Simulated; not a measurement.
**Is TiZnSn in the AlB2 type a stable metal?**

Question: is the lattice of TiZnSn in the AlB2 type stable, and if so, what are its coupling constant and resistivity?

Main program and level: unnamed code; DFT LDA, scalar-relativistic, plane waves, PAW; PAW set soft_1.

The structure was built from a prototype and need not be the compound's stable phase.

### 1. Starting point

It takes space group P-6m2 (No. 187, hexagonal). The conventional cell has a = 4.036 Å, b = 4.036 Å, c = 4.238 Å, α = 90.00°, β = 90.00°, γ = 120.00°. Nearest to Ti lie 6 Sn at 3.15 Å and 6 Zn at 3.15 Å. Nearest to Sn lie 3 Zn at 2.33 Å and 6 Ti at 3.15 Å. Nearest to Zn lie 3 Sn at 2.33 Å and 6 Ti at 3.15 Å. Farther neighbours are not listed.

### 2. Relaxation

Lattice constant and positions set the bands and the force constants, so the cell is relaxed first.

File input.yaml:

```yaml
crystal:
  lattice:
    - [4.03592, 0.0, 0.0]
    - [-2.01796, 3.49521, 0.0]
    - [0.0, 0.0, 4.23772]
  atoms:
    - { symbol: Ti, position: [0.0, 0.0, 0.0] }
    - { symbol: Sn, position: [0.33333333, 0.66666667, 0.5] }
    - { symbol: Zn, position: [0.66666667, 0.33333333, 0.5] }
kpoints:
  mp_grid: { grid: [9, 9, 8] }
hamiltonian:
  xc: lda
  pseudopotentials: { kind: paw, paw: { folder: soft_1 }, xc_functional: pbe }
scf:
  occupations: { method: gaussian, width: 0.1 }
output:
  forces: true
  stress: true
  eigenvalues: true
relax:
  adjacent_minimum: "off"
  f_tol: 0.005
  max_steps: 80
  cell: { stress_tol: 0.05 }
```

Command:

```bash
$ dft run input.yaml --threads 4 --pin off --max-ram 12288MiB --backend cpu --events-out ev --progress --plain --runs-dir out
```

Numbers of over 12 decimals in the logs are rounded to 6 here.

Log:

```text
Engine: dft, aarch64-unknown-linux-gnu
Pseudopotentials: kind: paw
Pseudopotential: Ti, paw, valence charge 12, recommended cutoff 420 eV (normal), soft_1/Ti.paw
Pseudopotential: Sn, paw, valence charge 14, recommended cutoff 420 eV (normal), soft_1/Sn.paw
Pseudopotential: Zn, paw, valence charge 12, recommended cutoff 420 eV (normal), soft_1/Zn.paw
Functional definition: SPW92
  exchange = slater_x
  correlation = pw_c
Crystal: 3 atoms, lattice volume = 59.779 Å³
Basis set: ecut = 420 eV, 1167 PW (Γ)
Bands: 23, of which v1, the nominal top of the filled ones, is band 19 counted from 1 (18 counted from 0)
Symmetry: 12 space group operations
Space group: P-6m2 (ITA 187), of the structure as read, at distance tolerance 3.9e-5 Å
k-points: 60 of 648 (time reversal used)
Non-local potential: Ti, projectors of the file, l = 0: 3, l = 1: 2, l = 2: 3, l = 3: 1
Non-local potential: Sn, projectors of the file, l = 0: 2, l = 1: 2, l = 2: 2, l = 3: 1
Non-local potential: Zn, projectors of the file, l = 0: 2, l = 1: 2, l = 2: 3, l = 3: 1
PAW form: soft (Blöchl's): semilocal exchange-correlation on the pseudo side does not see the compensation charge
PAW frozen core: Ti, regenerated for the run's functional, and the local potential with it (the file was generated under x = pbe(κ = 0.804, μ = 0.219515), c = pbe(β = 0.066725))
PAW frozen core: Sn, regenerated for the run's functional, and the local potential with it (the file was generated under x = pbe(κ = 0.804, μ = 0.219515), c = pbe(β = 0.066725))
PAW frozen core: Zn, regenerated for the run's functional, and the local potential with it (the file was generated under x = pbe(κ = 0.804, μ = 0.219515), c = pbe(β = 0.066725))
PAW one-centre angular grid: Ti, 590 points (default); XC on 64 Gauss nodes
PAW one-centre angular grid: Sn, 590 points (default); XC on 64 Gauss nodes
PAW one-centre angular grid: Zn, 590 points (default); XC on 64 Gauss nodes
Initial density: superposition of atomic densities (chi_scale 0.1, normalization cell, long waves kept (reshape's long-wave potential 0.00 eV rms))
Initial wavefunctions: pseudopotential atomic-orbital guess
Functional: x = slater, c = lda
SCF iter   1: F=—  HF=-11575.606976 eV  |F-HF|=—  |Δ(HF+E_count)|=         —  Δρ=5.09e-2  dr2=1.82e0  ethr=3.10e-3  ⟨swp⟩=5.3  Hψ=6163  notcnv=0
preconditioner: auto → Kerker (q_TF=auto, 2.530 Å⁻¹)  [metal: Δε(μ)=0.023 eV  Ē_g=10.980 eV  σ=0.100 eV  W_gap=0.13  n_scr=20 (ndim 8)  ℏωp=26.3 eV  f_vac=0.000  D(μ)=1.16/eV (n_scr^D=8)]
SCF iter   2: F=—  HF=-11575.242330 eV  |F-HF|=—  |Δ(HF+E_count)|=   3.65e-1  Δρ=1.87e-2  dr2=2.37e-1  ethr=3.10e-3  ⟨swp⟩=2.0  Hψ=2667  notcnv=0
SCF iter   3: F=—  HF=-11575.182750 eV  |F-HF|=—  |Δ(HF+E_count)|=   5.96e-2  Δρ=1.08e-2  dr2=8.18e-2  ethr=6.24e-4  ⟨swp⟩=2.0  Hψ=2664  notcnv=0
SCF iter   4: F=—  HF=-11575.163329 eV  |F-HF|=—  |Δ(HF+E_count)|=   1.94e-2  Δρ=4.39e-3  dr2=6.91e-3  ethr=2.15e-4  ⟨swp⟩=2.0  Hψ=2199  notcnv=0
SCF iter   5: F=—  HF=-11575.162968 eV  |F-HF|=—  |Δ(HF+E_count)|=   3.62e-4  Δρ=1.62e-3  dr2=1.16e-3  ethr=1.82e-5  ⟨swp⟩=2.1  Hψ=2415  notcnv=0
SCF iter   6: F=—  HF=-11575.162631 eV  |F-HF|=—  |Δ(HF+E_count)|=   3.37e-4  Δρ=3.90e-4  dr2=6.09e-5  ethr=3.07e-6  ⟨swp⟩=2.0  Hψ=1974  notcnv=0
SCF iter   7: F=—  HF=-11575.162648 eV  |F-HF|=—  |Δ(HF+E_count)|=   1.77e-5  Δρ=1.15e-4  dr2=1.17e-5  ethr=1.60e-7  ⟨swp⟩=2.0  Hψ=1932  notcnv=0
SCF iter   8: F=—  HF=-11575.162645 eV  |F-HF|=—  |Δ(HF+E_count)|=   3.81e-6  Δρ=3.99e-5  dr2=1.57e-6  ethr=3.08e-8  ⟨swp⟩=2.0  Hψ=2281  notcnv=0
SCF iter   9: F=—  HF=-11575.162644 eV  |F-HF|=—  |Δ(HF+E_count)|=   3.84e-7  Δρ=9.53e-6  dr2=1.11e-7  ethr=4.12e-9  ⟨swp⟩=2.5  Hψ=2137  notcnv=0
SCF iter  10: F=-11575.162644 eV  HF=-11575.162644 eV  |F-HF|=1.34e-9  |Δ(HF+E_count)|=   3.42e-8  Δρ=2.88e-6  dr2=4.02e-9  ethr=2.63e-10  ⟨swp⟩=4.6  Hψ=4592  notcnv=0
SCF 1 converged in 10 iterations: F = -11575.162644 eV  dr2 = 4.02e-9
  greatest PAW one-centre occupation: 0.998 electrons in one spin orbital (limit 2), on the Ti atom at site 0 (counted from 0), in its partial waves of l = 0
relax step   1: F+E_penalty+E_count = -11575.16264427 eV  Δ(F+E_penalty+E_count) = +0.000e0 eV  max|allowed force component| = 1.388e-16 eV/Å  Δτ_max = 0.0000 Å  P = -1.196 GPa  Ω = 59.779 Å³  (10 SCF iters, dr2 threshold 1.00e-7 eV, accepted)
Crystal: 3 atoms, lattice volume = 58.472 Å³
Basis set: ecut = 420 eV, 1165 PW (Γ)
Initial density: handed on by an earlier stage of this run
Initial wavefunctions: those handed on with the density
iter 1 solved again at ethr=6.07e-5 eV; its pass at ethr=3.10e-3 eV (dr2=2.31e-2 eV) is discarded
SCF iter   1: F=—  HF=-11575.584351 eV  |F-HF|=—  |Δ(HF+E_count)|=         —  Δρ=4.66e-3  dr2=2.34e-2  ethr=6.07e-5  ⟨swp⟩=2.0  Hψ=8192  notcnv=0
preconditioner: auto → Kerker (q_TF=auto, 2.539 Å⁻¹)  [metal: Δε(μ)=0.044 eV  Ē_g=12.163 eV  σ=0.100 eV  W_gap=0.24  n_scr=20 (ndim 8)  ℏωp=26.6 eV  f_vac=0.000  D(μ)=1.04/eV (n_scr^D=8)]
SCF iter   2: F=—  HF=-11575.581066 eV  |F-HF|=—  |Δ(HF+E_count)|=   3.28e-3  Δρ=2.35e-3  dr2=6.81e-3  ethr=6.07e-5  ⟨swp⟩=1.5  Hψ=1414  notcnv=0
SCF iter   3: F=—  HF=-11575.579525 eV  |F-HF|=—  |Δ(HF+E_count)|=   1.54e-3  Δρ=7.75e-4  dr2=5.06e-4  ethr=1.79e-5  ⟨swp⟩=2.2  Hψ=1830  notcnv=0
SCF iter   4: F=—  HF=-11575.579399 eV  |F-HF|=—  |Δ(HF+E_count)|=   1.27e-4  Δρ=7.40e-4  dr2=1.59e-4  ethr=1.33e-6  ⟨swp⟩=2.0  Hψ=1980  notcnv=0
SCF iter   5: F=—  HF=-11575.579337 eV  |F-HF|=—  |Δ(HF+E_count)|=   6.16e-5  Δρ=2.03e-4  dr2=1.84e-5  ethr=4.18e-7  ⟨swp⟩=2.0  Hψ=1729  notcnv=0
SCF iter   6: F=—  HF=-11575.579333 eV  |F-HF|=—  |Δ(HF+E_count)|=   4.19e-6  Δρ=3.35e-5  dr2=9.01e-7  ethr=4.84e-8  ⟨swp⟩=2.0  Hψ=1920  notcnv=0
SCF iter   7: F=-11575.579333 eV  HF=-11575.579333 eV  |F-HF|=1.15e-7  |Δ(HF+E_count)|=   3.82e-9  Δρ=1.31e-5  dr2=1.76e-7  ethr=7.89e-10  ⟨swp⟩=6.6  Hψ=7019  notcnv=0
SCF 2 converged in 7 iterations: F = -11575.579333 eV  dr2 = 1.76e-7
relax step   2: F+E_penalty+E_count = -11575.57933269 eV  Δ(F+E_penalty+E_count) = -4.167e-1 eV  max|allowed force component| = 1.264e-16 eV/Å  Δτ_max = 0.0000 Å  P = -2.620 GPa  Ω = 58.472 Å³  energy of the carried Pulay correction = +1.896e-4 eV  (7 SCF iters, dr2 threshold 3.00e-7 eV, accepted)
Crystal: 3 atoms, lattice volume = 56.379 Å³
Basis set: ecut = 420 eV, 1117 PW (Γ)
iter 1 solved again at ethr=8.72e-5 eV; its pass at ethr=3.10e-3 eV (dr2=3.31e-2 eV) is discarded
SCF iter   1: F=—  HF=-11575.902794 eV  |F-HF|=—  |Δ(HF+E_count)|=         —  Δρ=5.39e-3  dr2=3.32e-2  ethr=8.72e-5  ⟨swp⟩=1.6  Hψ=8605  notcnv=0
[...]
relax step   7: F+E_penalty+E_count = -11576.48126509 eV  Δ(F+E_penalty+E_count) = -8.018e-2 eV  max|allowed force component| = 1.049e-16 eV/Å  Δτ_max = 0.0000 Å  P = +1.408 GPa  Ω = 50.131 Å³  energy of the carried Pulay correction = +1.498e-3 eV  (6 SCF iters, dr2 threshold 3.00e-7 eV, accepted)
relax step   8: F+E_penalty+E_count = -11576.48338066 eV  Δ(F+E_penalty+E_count) = -2.116e-3 eV  max|allowed force component| = 6.476e-17 eV/Å  Δτ_max = 0.0000 Å  P = -1.616 GPa  Ω = 51.449 Å³  energy of the carried Pulay correction = +1.283e-3 eV  (6 SCF iters, dr2 threshold 3.00e-7 eV, accepted)
relax step   9: F+E_penalty+E_count = -11576.48986039 eV  Δ(F+E_penalty+E_count) = -6.480e-3 eV  max|allowed force component| = 8.558e-17 eV/Å  Δτ_max = 0.0000 Å  P = +0.169 GPa  Ω = 50.658 Å³  energy of the carried Pulay correction = +1.411e-3 eV  (6 SCF iters, dr2 threshold 3.00e-7 eV, accepted)
relax step  10: F+E_penalty+E_count = -11576.48966161 eV  Δ(F+E_penalty+E_count) = +1.988e-4 eV  max|allowed force component| = 8.558e-17 eV/Å  Δτ_max = 0.0000 Å  P = +0.388 GPa  Ω = 50.560 Å³  energy of the carried Pulay correction = +1.428e-3 eV  (6 SCF iters, dr2 threshold 1.97e-7 eV, rejected (line search))
relax step  11: F+E_penalty+E_count = -11576.49000746 eV  Δ(F+E_penalty+E_count) = -1.471e-4 eV  max|allowed force component| = 4.934e-17 eV/Å  Δτ_max = 0.0000 Å  P = +0.009 GPa  Ω = 50.727 Å³  energy of the carried Pulay correction = +1.400e-3 eV  (8 SCF iters, accepted)
relax step  12: F+E_penalty+E_count = -11576.49197963 eV  Δ(F+E_penalty+E_count) = -1.972e-3 eV  max|allowed force component| = 2.776e-17 eV/Å  Δτ_max = 0.0000 Å  P = +0.131 GPa  Ω = 50.727 Å³  stress off target by 2.05e-1 GPa  SCF on the basis re-selected at this cell (its energy is not comparable with the rows above)  (7 SCF iters)
relax step  13: F+E_penalty+E_count = -11576.49204452 eV  Δ(F+E_penalty+E_count) = -6.489e-5 eV  max|allowed force component| = 6.168e-18 eV/Å  Δτ_max = 0.0000 Å  P = +0.008 GPa  Ω = 50.783 Å³  energy of the carried Pulay correction = -1.048e-5 eV  (6 SCF iters, dr2 threshold 1.05e-7 eV, accepted)
iter 1 solved again at ethr=1.10e-7 eV; its pass at ethr=3.10e-3 eV (dr2=4.17e-5 eV) is discarded
SCF iter   1: F=—  HF=-11576.492057 eV  |F-HF|=—  |Δ(HF+E_count)|=         —  Δρ=2.45e-6  dr2=7.87e-10  ethr=1.10e-7  ⟨swp⟩=3.6  Hψ=10358  notcnv=0
eigensolver tolerance schedule: the retry pair's looser diagonalisation over-reported the residual by 53046.79 of it (diagonalisation noise at an unbounded share of the residual, at the tolerance the schedule requests for it); recorded, not acted on — ethr = c·dr2/N_el stays at c = 1.0e-1
preconditioner: auto → none  [metal: Δε(μ)=0.038 eV  Ē_g=12.669 eV  σ=0.100 eV  W_gap=0.21  n_scr=8 (ndim 8)  ℏωp=28.5 eV  f_vac=0.000  D(μ)=3.18/eV (n_scr^D=32)]
SCF iter   2: F=—  HF=-11576.492055 eV  |F-HF|=—  |Δ(HF+E_count)|=   2.14e-6  Δρ=1.19e-6  dr2=2.40e-10  ethr=2.07e-12  ⟨swp⟩=3.6  Hψ=3734  notcnv=0
SCF iter   3: F=—  HF=-11576.492055 eV  |F-HF|=—  |Δ(HF+E_count)|=  1.09e-11  Δρ=4.71e-7  dr2=1.28e-10  ethr=1.00e-12  ⟨swp⟩=2.0  Hψ=2283  notcnv=0
iter 4 did not close the SCF: its close was put off for the readings that it lacked (scf_convergence_deferred on its scf_iter line)
SCF iter   4: F=-11576.492055 eV  HF=-11576.492055 eV  |F-HF|=3.64e-12  |Δ(HF+E_count)|=  5.46e-11  Δρ=1.25e-7  dr2=6.83e-12  ethr=1.00e-12  ⟨swp⟩=2.3  Hψ=2071  notcnv=0
iter 5 did not close the SCF: its close was put off for the readings that it lacked (scf_convergence_deferred on its scf_iter line)
SCF iter   5: F=-11576.492055 eV  HF=-11576.492055 eV  |F-HF|=1.82e-12  |Δ(HF+E_count)|=    0.00e0  Δρ=2.42e-8  dr2=3.49e-13  ethr=1.00e-12  ⟨swp⟩=1.0  Hψ=1380  notcnv=0
iter 6 did not close the SCF: its close was put off for the readings that it lacked (scf_convergence_deferred on its scf_iter line)
SCF iter   6: F=-11576.492055 eV  HF=-11576.492055 eV  |F-HF|=3.64e-12  |Δ(HF+E_count)|=  3.64e-12  Δρ=2.19e-8  dr2=1.08e-13  ethr=1.00e-12  ⟨swp⟩=1.0  Hψ=1380  notcnv=0
iter 7 did not close the SCF: its close was put off for the readings that it lacked (scf_convergence_deferred on its scf_iter line)
SCF iter   7: F=-11576.492055 eV  HF=-11576.492055 eV  |F-HF|=3.64e-12  |Δ(HF+E_count)|=    0.00e0  Δρ=2.41e-9  dr2=1.08e-15  ethr=1.00e-12  ⟨swp⟩=1.0  Hψ=1380  notcnv=0
SCF iter   8: F=-11576.492055 eV  HF=-11576.492055 eV  |F-HF|=0.00e0  |Δ(HF+E_count)|=  3.64e-12  Δρ=2.20e-9  dr2=1.11e-15  ethr=1.00e-12  ⟨swp⟩=3.0  Hψ=4354  notcnv=0
SCF 14 converged in 8 iterations: F = -11576.492055 eV  dr2 = 1.11e-15
relax step  14: F+E_penalty+E_count = -11576.49205501 eV  Δ(F+E_penalty+E_count) = -1.049e-5 eV  max|allowed force component| = 9.252e-18 eV/Å  Δτ_max = 0.0000 Å  P = +0.008 GPa  Ω = 50.783 Å³  stress off target by 1.36e-2 GPa  SCF on the basis re-selected at this cell (its energy is not comparable with the rows above)  (8 SCF iters)
basis re-selected at this cell: Δ(F+E_penalty+E_count) = -1.049e-5 eV, ΔP = -0.000 GPa vs the last step (what re-selecting the basis moved, of the pressure what is left beyond the Pulay correction that the steps carried, after the strain that the cell walked since its last selection, with what the two solves' SCF thresholds leave and, on support functions, any second-order correction that the steps lacked; it is no m [...]
SCF converged after 8 iterations
Free energy (F): -11576.492055 eV
Harris-Foulkes:  -11576.492055 eV  (|F-HF|=0.00e0)
Internal energy: -11576.476149 eV  (E = F + TS)
E sigma→0 (E₀):  -11576.484102 eV
Entropy (-TS):   -0.015906 eV (-5.302 meV/atom)
Fermi energy:    14.166644 eV
--- Per-component energies (eV) ---
  E_band       = -110.509344
  E_kinetic    = 603.771984
  E_local      = -3373.089892  (includes V_loc(G=0)·N_el)
  E_nonlocal   = 1034.488027
  E_hartree    = 1413.320800
  E_xc         = -320.751707
  E_vxc        = -281.585332  (∫ρ·V_xc dr)
  E_paw        = -7043.492021  (= ΣΔE_a)
  E_vpaw       = -920.735656  (= ΣTr[D̂ρ^β])
  E_aug_tail   = -0.000072  (compensation charges beyond the density's cutoff)
  E_ewald      = -3893.031252
  E_core_change = 2.307985  (= ΣΔE_core)
  E_smearing   = -0.015906  (= −TS)
  E_closure    = 0.000000  (closes the sum)
  Σ components = -11576.492055   (vs F -11576.492055, Δ=0.00e0)
--- Forces (eV/Å), atoms counted from 1 ---
  atom   1  Ti     0.00000000     0.00000000     0.00000000
  atom   2  Sn    -0.00000000    -0.00000000     0.00000000
  atom   3  Zn     0.00000000    -0.00000000     0.00000000
  max |Σ_I F_I| component: 2.78e-17 eV/Å
--- Stress (GPa, compression-positive) ---
        0.013616       0.000000       0.000000
       -0.000000       0.013616       0.000000
        0.000000       0.000000      -0.003693
  P = ⅓ Tr σ = 0.0078 GPa (0.078 kbar)
--- Band table (eV; the first three rows and the last of 60) ---
  k-point 0: bands = [... 15 lower, 11.0692, 11.0692, 12.7713, 13.3616, 15.6453, 15.6453, 15.7435, 15.7435]
  k-point 1: bands = [... 15 lower, 11.3488, 11.3488, 12.9844, 13.5300, 14.6691, 14.6691, 16.8757, 16.8757]
  k-point 2: bands = [... 15 lower, 12.1321, 12.1321, 12.5036, 13.8639, 13.8639, 14.0121, 15.8862, 17.1868]
  k-point 59: bands = [... 15 lower, 9.5363, 10.1518, 11.6147, 12.2449, 14.7725, 15.4722, 15.5611, 15.6436]
--- Relaxed structure (12 steps of the walk, 11 accepted, 2 SCFs on fresh bases) ---
  F+E_penalty+E_count = -11576.49205501 eV   max|allowed force component| = 9.252e-18 eV/Å   (the final SCF, on the basis selected at the relaxed cell)
  cell:  # Å, volume = 50.7834 Å³
    - [4.451411, 0, 0.0]
    - [-2.225706, 3.855035, 0.0]
    - [0.0, 0.0, 2.959348]
  atoms:
    - { symbol: Ti, position: [0, 0, 0.0] }
    - { symbol: Sn, position: [0.333333, 0.666667, 0.500000] }
    - { symbol: Zn, position: [0.666667, 0.333333, 0.500000] }
```

The job ended after 41 s (4 threads of Arm Neoverse V1, shared host; peak memory 0.47 GiB).

Step by step:

```
step  energy less that of the first step (eV)  largest force component (eV/Å)  pressure (GPa)  volume (Å³)
   1                                   0.0000                          0.0000           -1.20        59.78
   2                                  -0.4167                          0.0000           -2.62        58.47
   3                                  -0.7327                          0.0000           -2.15        56.38
   4                                  -0.9689                          0.0000           -1.00        54.23
   5                                  -1.1235                          0.0000            0.48        52.27
   6                                  -1.2384                          0.0000            1.44        50.80
   7                                  -1.3186                          0.0000            1.41        50.13
   8                                  -1.3207                          0.0000           -1.62        51.45
   9                                  -1.3272                          0.0000            0.17        50.66
  10                                  -1.3270                          0.0000            0.39        50.56
  11                                  -1.3274                          0.0000            0.01        50.73
 12*                                  -1.3293                          0.0000            0.13        50.73
  13                                  -1.3294                          0.0000            0.01        50.78
 14*                                  -1.3294                          0.0000            0.01        50.78
```

Relaxation steps marked * repeat the geometry before them on a plane-wave basis chosen anew for their cell, so energy and pressure can jump there. Relaxation step 10 was tried and not accepted.

Forces are held to the 12 operations that the run works with; a distortion that breaks them can't arise in this run.

```
     cell as run  before  after   change
           a (Å)   4.036  4.451  +10.3 %
           b (Å)   4.036  4.451  +10.3 %
           c (Å)   4.238  2.959  -30.2 %
volume (Å³/atom)   19.93  16.93  -15.0 %
```

The relaxed structure:

```xyz
3
Lattice="4.4514 0.0000 0.0000 -2.2257 3.8550 0.0000 0.0000 0.0000 2.9593" Properties=species:S:1:pos:R:3 pbc="T T T"
Ti    0.0000    0.0000    0.0000
Sn    0.0000    2.5700    1.4797
Zn    2.2257    1.2850    1.4797
```

This step gave:

| Item | Value |
| --- | --- |
| pressure | 0.007846 GPa |
| volume per atom | 16.93 Å³/atom |
| metallic on mesh | yes |
| gap on the k-mesh | 0 eV |

The largest force is now zero by symmetry and the largest stress component 0.014 GPa.

### 3. Relaxing cell and atoms

The relaxation is repeated from the new cell as a check.

input.yaml, the sections that differ from step 2:

```yaml
crystal:
  lattice:
    - [4.451411303, 0.0, 0.0]
    - [-2.2257056515, 3.8550352711, 0.0]
    - [0.0, 0.0, 2.959347969]
  atoms:
    - { symbol: Ti, position: [0.0, 0.0, 0.0] }
    - { symbol: Sn, position: [0.3333333333, 0.6666666667, 0.5] }
    - { symbol: Zn, position: [0.6666666667, 0.3333333333, 0.5] }
kpoints:
  mp_grid: { grid: [9, 9, 10] }
# hamiltonian, scf, output, relax: as in step 2
```

Log:

```text
[the first part of the log is left out]
  E_paw        = -7043.521397  (= ΣΔE_a)
  E_vpaw       = -920.782904  (= ΣTr[D̂ρ^β])
  E_aug_tail   = -0.000073  (compensation charges beyond the density's cutoff)
  E_ewald      = -3892.717820
  E_core_change = 2.307985  (= ΣΔE_core)
  E_smearing   = -0.014751  (= −TS)
  E_closure    = 0.000000  (closes the sum)
  Σ components = -11576.488090   (vs F -11576.488090, Δ=0.00e0)
[...]
--- Stress (GPa, compression-positive) ---
        0.000102      -0.000000       0.000000
        0.000000       0.000102       0.000000
        0.000000       0.000000       0.000031
  P = ⅓ Tr σ = 0.0001 GPa (0.001 kbar)
--- Band table (eV; the first three rows and the last of 72) ---
[...]
--- Relaxed structure (4 steps of the walk, 3 accepted, 1 SCFs on fresh bases) ---
[...]
cell:  # Å, volume = 50.7794 Å³
    - [4.446883, 0, 0.0]
    - [-2.223441, 3.851113, 0.0]
    - [0.0, 0.0, 2.965141]
  atoms:
    - { symbol: Ti, position: [0, 0, 0.0] }
    - { symbol: Sn, position: [0.333333, 0.666667, 0.5] }
    - { symbol: Zn, position: [0.666667, 0.333333, 0.5] }
```

It took 15 s on 4 threads; peak memory 0.46 GiB; 56 s of CPU time.

Relaxation path:

```
step  energy less that of the first step (eV)  largest force component (eV/Å)  pressure (GPa)  volume (Å³)
   1                                   0.0000                          0.0000           -0.01        50.78
   2                                  -0.0001                          0.0000           -0.07        50.81
   3                                  -0.0001                          0.0000            0.12        50.73
   4                                  -0.0001                          0.0000            0.00        50.78
   5                                  -0.0001                          0.0000            0.00        50.78
```

The log counts 1 steps on a newly chosen plane-wave basis, not all of them marked here; energy and pressure can jump at such steps. Relaxation step 3 was tried and not accepted.

```
conventional cell, symmetrised  before  after  change
                         a (Å)   4.451  4.447  -0.1 %
                         b (Å)   4.451  4.447  -0.1 %
                         c (Å)   2.959  2.965  +0.2 %
              volume (Å³/atom)   16.93  16.93  -0.0 %
```

The relaxed structure:

```xyz
3
Lattice="4.4469 0.0000 0.0000 -2.2234 3.8511 0.0000 0.0000 0.0000 2.9651" Properties=species:S:1:pos:R:3 pbc="T T T"
Ti    0.0000    0.0000    0.0000
Sn    0.0000    2.5674    1.4826
Zn    2.2234    1.2837    1.4826
```

This step gave:

```yaml
pressure: 7.82e-5 GPa
```

The largest force is now zero by symmetry and the largest stress component 1.0e-4 GPa.

(Continued in part 2 of 3.)

[Logs are printed without paths, hosts, clocks, repeated set-up lines and the standing remarks that a program may print on its own settings, such as how far it seeks lower states.]

[Hosts, paths, dates, database ids (printed as entryN), source tags and the programs' standing remarks are cut or masked in the printed files.]
